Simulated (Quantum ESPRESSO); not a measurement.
# The valence band of TaAs as photoemission sees it, part 2 of 12

What would valence photoemission of TaAs look like, and what sets its shape? Spin–orbit coupling is left out of the bands throughout.

Quantum ESPRESSO 7.5; DFT, PBEsol, plane waves, ultrasoft GBRV pseudopotentials, scalar-relativistic (the session's first sound run).

So far. Step 2 (The base run: self-consistent run): The run ends at a pressure of -4.08 GPa, with forces up to 0.020 eV/Å.

**3. The base run: levels for the DOS**

The levels for the density of states are solved on the fixed potential, without another SCF cycle.

File nscf.in:

```
&control
  calculation = 'nscf'
  prefix = 'pes'
  outdir = './tmp'
  pseudo_dir = './pp'
  verbosity = 'high'
/
&system
  ibrav = 0
  nat = 4
  ntyp = 2
  ecutwfc = 40.0
  ecutrho = 200.0
  occupations = 'smearing'
  nbnd = 30
  smearing = 'fd'
  degauss = 0.00367
/
&electrons
  conv_thr = 2.4e-08
  mixing_beta = 0.5
  electron_maxstep = 120
  diago_full_acc = .true.
/
ATOMIC_SPECIES
Ta 180.9479 ta_pbesol_v1.uspp.F.UPF
As 74.9216 as_pbesol_v1.uspp.F.UPF
CELL_PARAMETERS angstrom
 -1.721813362 1.721813362 5.867941536
 1.721813362 -1.721813362 5.867941536
 1.721813362 1.721813362 -5.867941536
ATOMIC_POSITIONS crystal
Ta 0.499967300 0.499967300 0.000000000
Ta 0.249967300 0.749967300 0.500000000
As 0.082632120 0.082632120 0.000000000
As 0.832632120 0.332632120 0.500000000
K_POINTS automatic
22 22 22 0 0 0
```

Launch:

```
> OMP_NUM_THREADS=1 mpirun -n 4 pw.x -nk 4 -in nscf.in > nscf.out
```

Log:

```text
[banner, memory and clock lines left out]
Program PWSCF v.7.5 starts

          URL

     Atomic positions and unit cell read from directory:
     ./tmp/pes.save/

     Message from routine setup:
     using ibrav=0 with symmetry is DISCOURAGED, use correct ibrav instead

     G-vector sticks info

     bravais-lattice index     =            0
     lattice parameter (alat)  =      12.0056  a.u.
     unit-cell volume          =     469.5853 (a.u.)^3
     number of atoms/cell      =            4
     number of atomic types    =            2
     number of electrons       =        36.00
     number of Kohn-Sham states=           30
     kinetic-energy cutoff     =      40.0000  Ry
     charge density cutoff     =     200.0000  Ry
     Exchange-correlation= SLA  PW   PSX  PSC
                           (   1   4  10   8   0   0   0)

     celldm(1)=  12.005640  celldm(2)=   0.000000  celldm(3)=   0.000000
     celldm(4)=   0.000000  celldm(5)=   0.000000  celldm(6)=   0.000000

     crystal axes: (cart. coord. in units of alat)
               a(1) = (  -0.271019   0.271019   0.923633 )
               a(2) = (   0.271019  -0.271019   0.923633 )
               a(3) = (   0.271019   0.271019  -0.923633 )

     reciprocal axes: (cart. coord. in units 2 pi/alat)
               b(1) = ( -0.000000  1.844890  0.541341 )
               b(2) = (  1.844890 -0.000000  0.541341 )
               b(3) = (  1.844890  1.844890  0.000000 )

     PseudoPot. # 1 for Ta read from file:
     ./pp/ta_pbesol_v1.uspp.F.UPF
     Pseudo is Ultrasoft + core correction, Zval = 13.0
     Generated by new atomic code, or converted to UPF format
     Using radial grid of  921 points,  7 beta functions with:
                l(1) =   0
                l(2) =   0
                l(3) =   1
                l(4) =   1
                l(5) =   2
                l(6) =   2
                l(7) =   3
     Q(r) pseudized with  6 coefficients,  rinner =    1.300   1.300   1.300
                                                       1.300   1.300   1.300
                                                       1.300

     PseudoPot. # 2 for As read from file:
     ./pp/as_pbesol_v1.uspp.F.UPF
     Pseudo is Ultrasoft + core correction, Zval =  5.0
     Generated by new atomic code, or converted to UPF format
     Using radial grid of  875 points,  6 beta functions with:
                l(1) =   0
                l(2) =   0
                l(3) =   1
                l(4) =   1
                l(5) =   2
                l(6) =   2
     Q(r) pseudized with  8 coefficients,  rinner =    1.300   1.300   1.300
                                                       1.300   1.300

     atomic species   valence    mass     pseudopotential
     Ta               13.00   180.94790     Ta( 1.00)
     As                5.00    74.92160     As( 1.00)

      8 Sym. Ops. (no inversion) found ( 4 have fractional translation)

                                    s                        frac. trans.

      isym =  1     identity

 cryst.   s( 1) = (     1          0          0      )
                  (     0          1          0      )
                  (     0          0          1      )

 cart.    s( 1) = (  1.0000000  0.0000000 -0.0000000 )
                  (  0.0000000  1.0000000  0.0000000 )
                  ( -0.0000000 -0.0000000  1.0000000 )

      isym =  2     180 deg rotation - cart. axis [0,0,1]

 cryst.   s( 2) = (     0          1          0      )
                  (     1          0          0      )
                  (    -1         -1         -1      )

 cart.    s( 2) = ( -1.0000000 -0.0000000 -0.0000000 )
                  ( -0.0000000 -1.0000000  0.0000000 )
                  (  0.0000000  0.0000000  1.0000000 )

      isym =  3      90 deg rotation - cart. axis [0,0,-1]

 cryst.   s( 3) = (     1          1          1      )    f =(  0.2500000 )
                  (     0          0         -1      )       ( -0.2500000 )
                  (    -1          0          0      )       (  0.5000000 )

 cart.    s( 3) = ( -0.0000000  1.0000000 -0.0000000 )    f =( -0.0000000 )
                  ( -1.0000000  0.0000000  0.0000000 )       (  0.2710189 )
                  (  0.0000000 -0.0000000  1.0000000 )       ( -0.4618164 )

      isym =  4      90 deg rotation - cart. axis [0,0,1]

 cryst.   s( 4) = (     0          0         -1      )    f =(  0.2500000 )
                  (     1          1          1      )       ( -0.2500000 )
                  (     0         -1          0      )       ( -0.5000000 )

 cart.    s( 4) = (  0.0000000 -1.0000000 -0.0000000 )    f =( -0.2710189 )
                  (  1.0000000 -0.0000000  0.0000000 )       (  0.0000000 )
                  ( -0.0000000  0.0000000  1.0000000 )       (  0.4618164 )

      isym =  5     inv. 180 deg rotation - cart. axis [0,1,0]

 cryst.   s( 5) = (     0          0         -1      )
                  (     1          1          1      )
                  (    -1          0          0      )

 cart.    s( 5) = (  1.0000000 -0.0000000 -0.0000000 )
                  (  0.0000000 -1.0000000  0.0000000 )
                  ( -0.0000000  0.0000000  1.0000000 )

      isym =  6     inv. 180 deg rotation - cart. axis [1,0,0]

 cryst.   s( 6) = (     1          1          1      )
                  (     0          0         -1      )
                  (     0         -1          0      )

 cart.    s( 6) = ( -1.0000000  0.0000000 -0.0000000 )
                  ( -0.0000000  1.0000000  0.0000000 )
                  (  0.0000000 -0.0000000  1.0000000 )

      isym =  7     inv. 180 deg rotation - cart. axis [1,1,0]

 cryst.   s( 7) = (     1          0          0      )    f =(  0.2500000 )
                  (     0          1          0      )       ( -0.2500000 )
                  (    -1         -1         -1      )       (  0.5000000 )

 cart.    s( 7) = ( -0.0000000 -1.0000000 -0.0000000 )    f =( -0.0000000 )
                  ( -1.0000000 -0.0000000  0.0000000 )       (  0.2710189 )
                  (  0.0000000  0.0000000  1.0000000 )       ( -0.4618164 )

      isym =  8     inv. 180 deg rotation - cart. axis [1,-1,0]

 cryst.   s( 8) = (     0          1          0      )    f =(  0.2500000 )
                  (     1          0          0      )       ( -0.2500000 )
                  (     0          0          1      )       ( -0.5000000 )

 cart.    s( 8) = (  0.0000000  1.0000000 -0.0000000 )    f =( -0.2710189 )
                  (  1.0000000  0.0000000  0.0000000 )       (  0.0000000 )
                  ( -0.0000000 -0.0000000  1.0000000 )       (  0.4618164 )

   Cartesian axes

     site n.     atom                  positions (alat units)
[...]
k(   12) = (  -0.9224448  -0.9224448   0.0000000), wk =   0.0003757
        k(   13) = (   0.0838586  -0.0000000   0.0246064), wk =   0.0015026
        k(   14) = (   0.1677172   0.0838586   0.0246064), wk =   0.0030053
        k(   15) = (   0.2515759   0.1677172   0.0246064), wk =   0.0030053
        k(   16) = (   0.3354345   0.2515759   0.0246064), wk =   0.0030053
[...]
cryst. coord.
[...]
k(  358) = (   0.0909091   0.1363636   0.2272727), wk =   0.0030053
        k(  359) = (   0.0909091   0.1363636   0.2727273), wk =   0.0030053
        k(  360) = (   0.0909091   0.1363636   0.3181818), wk =   0.0030053
        k(  361) = (   0.0909091   0.1363636   0.3636364), wk =   0.0030053
        k(  362) = (   0.0909091   0.1363636  -0.1363636), wk =   0.0015026
        k(  363) = (   0.0909091   0.1818182   0.0909091), wk =   0.0030053
        k(  364) = (   0.0909091   0.1818182   0.1363636), wk =   0.0030053
        k(  365) = (   0.0909091   0.1818182   0.1818182), wk =   0.0030053
        k(  366) = (   0.0909091   0.1818182   0.2272727),
[... cut ...]
0000   1.0000
     1.0000   1.0000   0.0000   0.0000   0.0000   0.0000   0.0000   0.0000
     0.0000   0.0000   0.0000   0.0000   0.0000   0.0000

          k =-1.3417-0.5870-0.0246 (  2002 PWs)   bands (ev):

   -53.4017 -53.4010 -20.0496 -20.0248 -19.8962 -19.8769 -19.8284 -19.8163
     3.2476   3.3260   9.2007   9.6790  10.1278  10.5658  11.8319  11.9882
    13.6220  13.7860  16.6397  16.8185  17.3596  17.4574  18.6683  19.0873
    19.9208  20.1441  21.1439  21.5093  23.7223  24.0126

     occupation numbers
     1.0000   1.0000   1.0000   1.0000   1.0000   1.0000   1.0000   1.0000
     1.0000   1.0000   1.0000   1.0000   1.0000   1.0000   1.0000   1.0000
     1.0000   1.0000   0.0000   0.0000   0.0000   0.0000   0.0000   0.0000
     0.0000   0.0000   0.0000   0.0000   0.0000   0.0000

          k = 0.0000 0.6709 0.0000 (  2005 PWs)   bands (ev):

   -53.4069 -53.3998 -20.0806 -19.9418 -19.9253 -19.9050 -19.7780 -19.7652
     2.4748   3.7726   8.2624   9.1847  10.4468  11.6709  12.7150  13.1705
    13.4352  14.2767  15.2235  16.1280  16.6719  17.3927  17.5414  19.2782
    19.5041  20.9378  21.9593  22.1260  23.0788  25.0322

     occupation numbers
     1.0000   1.0000   1.0000   1.0000   1.0000   1.0000   1.0000   1.0000
     1.0000   1.0000   1.0000   1.0000   1.0000   1.0000   1.0000   1.0000
     1.0000   1.0000   0.0036   0.0000   0.0000   0.0000   0.0000   0.0000
     0.0000   0.0000   0.0000   0.0000   0.0000   0.0000

          k = 0.0839 0.7547 0.0000 (  2011 PWs)   bands (ev):

   -53.4060 -53.3996 -20.0955 -19.9450 -19.9273 -19.9043 -19.7806 -19.7701
     2.7855   3.7457   8.0525   9.0181  10.5130  11.5333  12.5652  13.1071
    13.4135  14.3291  15.2502  16.2152  16.9932  17.4964  17.7144  19.0898
    19.2701  20.9739  21.7360  22.0936  23.3830  24.7759

     occupation numbers
[...]
0.0000   0.0000   0.0000   0.0000   0.0000   0.0000

          k = 0.1677 0.8386 0.0000 (  1994 PWs)   bands (ev):

[...]
18.9004  21.2182  21.6023  22.0478  23.3981  24.4114

     occupation numbers
[...]
0.0000   0.0000   0.0000   0.0000   0.0000   0.0000

          k = 0.2516 0.9224 0.0000 (  2000 PWs)   bands (ev):

[...]
18.8780  20.9307  21.7174  22.3369  23.1344  24.3789

     occupation numbers
[...]
0.0000   0.0000   0.0000   0.0000   0.0000   0.0000

          k = 0.3354 1.0063 0.0000 (  2007 PWs)   bands (ev):

[...]
18.9663  20.5554  21.5933  22.7121  23.1719  24.1398

     occupation numbers
[...]
0.0000   0.0000   0.0000   0.0000   0.0000   0.0000

          k = 0.4193 1.0902 0.0000 (  2000 PWs)   bands (ev):

[...]
19.2852  20.1888  21.4562  22.5304  23.3333  23.9863

     occupation numbers
[...]
0.0000   0.0000   0.0000   0.0000   0.0000   0.0000

          k = 0.5032 1.1740 0.0000 (  2015 PWs)   bands (ev):

[...]
19.7946  20.1023  21.2048  21.8029  23.4756  23.9307

     occupation numbers
[...]
k =-1.2579-0.5870 0.0000 (  2006 PWs)   bands (ev):

[...]
occupation numbers
[...]
k = 0.8386 0.8386 0.2461 (  1991 PWs)   bands (ev):

[...]
occupation numbers
[...]
k = 0.9224 0.9224 0.2461 (  2000 PWs)   bands (ev):

[...]
occupation numbers
[...]
k =-0.0000-0.0000 0.2461 (  2022 PWs)   bands (ev):

[...]
occupation numbers
[...]
k = 0.9224 0.8386 0.2707 (  1992 PWs)   bands (ev):

[...]
occupation numbers
[...]
k = 0.0000-0.0839 0.2707 (  2019 PWs)   bands (ev):

[...]
occupation numbers
[...]
k =-0.0000-0.1677 0.2953 (  2024 PWs)   bands (ev):

[...]
occupation numbers
[...]
k = 0.0839-0.0839 0.2953 (  2027 PWs)   bands (ev):

[...]
occupation numbers
[...]
k =-0.0000-0.2516 0.3199 (  2024 PWs)   bands (ev):

[...]
k = 0.0839-0.1677 0.3199 (  2025 PWs)   bands (ev):

[...]
k = 0.0000-0.3354 0.3445 (  2020 PWs)   bands (ev):

[...]
k = 0.0839-0.2516 0.3445 (  2020 PWs)   bands (ev):

[...]
k = 0.1677-0.1677 0.3445 (  2020 PWs)   bands (ev):

[...]
k =-0.0000-0.4193 0.3691 (  2014 PWs)   bands (ev):

[...]
k = 0.0839-0.3354 0.3691 (  2014 PWs)   bands (ev):

[...]
occupation numbers
[...]
k = 0.1677-0.2516 0.3691 (  2015 PWs)   bands (ev):

[...]
occupation numbers
[...]
k =-1.8449-0.5032-0.1476 (  2003 PWs)   bands (ev):

[...]
occupation numbers
[...]
k =-1.7610-0.4193-0.1476 (  2008 PWs)   bands (ev):

[...]
occupation numbers
[...]
k =-1.6772-0.3354-0.1476 (  2016 PWs)   bands (ev):

[...]
18.9409  20.0451  21.5213  22.6166  23.3225  24.0486

     occupation numbers
[...]
0.0000   0.0000   0.0000   0.0000   0.0000   0.0000

          k =-1.5933-0.2516-0.1476 (  2022 PWs)   bands (ev):

[...]
19.3625  19.3727  22.0483  22.0990  23.3316  23.6947

     occupation numbers
[...]
0.0000   0.0000   0.0000   0.0000   0.0000   0.0000

          k =-0.0000 1.2579-0.1230 (  2007 PWs)   bands (ev):

[...]
19.5057  20.6450  20.8047  23.0007  23.9691  25.3579

     occupation numbers
[...]
0.0000   0.0000   0.0000   0.0000   0.0000   0.0000

          k =-1.7610-0.5032-0.1230 (  2010 PWs)   bands (ev):

   -53.4060 -53.4027 -20.0406 -19.9354 -19.9061 -19.8642 -19.8118 -19.7831
     2.3809   3.0107   9.0611   9.5792  11.2976  11.9052  11.9941  12.6316
    13.2170  14.7252  15.3802  16.1536  16.8496  17.0895  18.1649  18.6222
    19.1571  20.5712  21.0393  22.9527  24.2329  24.7134

     occupation numbers
     1.0000   1.0000   1.0000   1.0000   1.0000   1.0000   1.0000   1.0000
     1.0000   1.0000   1.0000   1.0000   1.0000   1.0000   1.0000   1.0000
     1.0000   0.9874   0.0002   0.0000   0.0000   0.0000   0.0000   0.0000
     0.0000   0.0000   0.0000   0.0000   0.0000   0.0000

          k =-1.6772-0.4193-0.1230 (  2012 PWs)   bands (ev):

   -53.4063 -53.4031 -20.0158 -19.9491 -19.8985 -19.8520 -19.8139 -19.7919
     2.2207   2.8915   9.4476   9.9790  11.1646  11.6516  11.9492  12.5069
    13.3631  14.3798  15.6469  16.4
```

Elapsed: 12 min, on 4 MPI ranks of Arm Neoverse V1, shared host.

(Continued in part 3 of 12.)

[Logs are printed without paths, hosts, clocks, repeated set-up lines and the standing remarks that a program may print on its own settings, such as how far it seeks lower states.]

[Hosts, paths, dates, database ids (printed as entryN), source tags and the programs' standing remarks are cut or masked in the printed files.]

[Maps of the electrostatic potential energy from the unnamed code leave out the sawtooth potential of an applied field or a dipole correction, so their vacuum need not be flat; work functions include it.]

[Peak lists hold at most the 14 tallest peaks of each spectrum; further lines can be left out.]
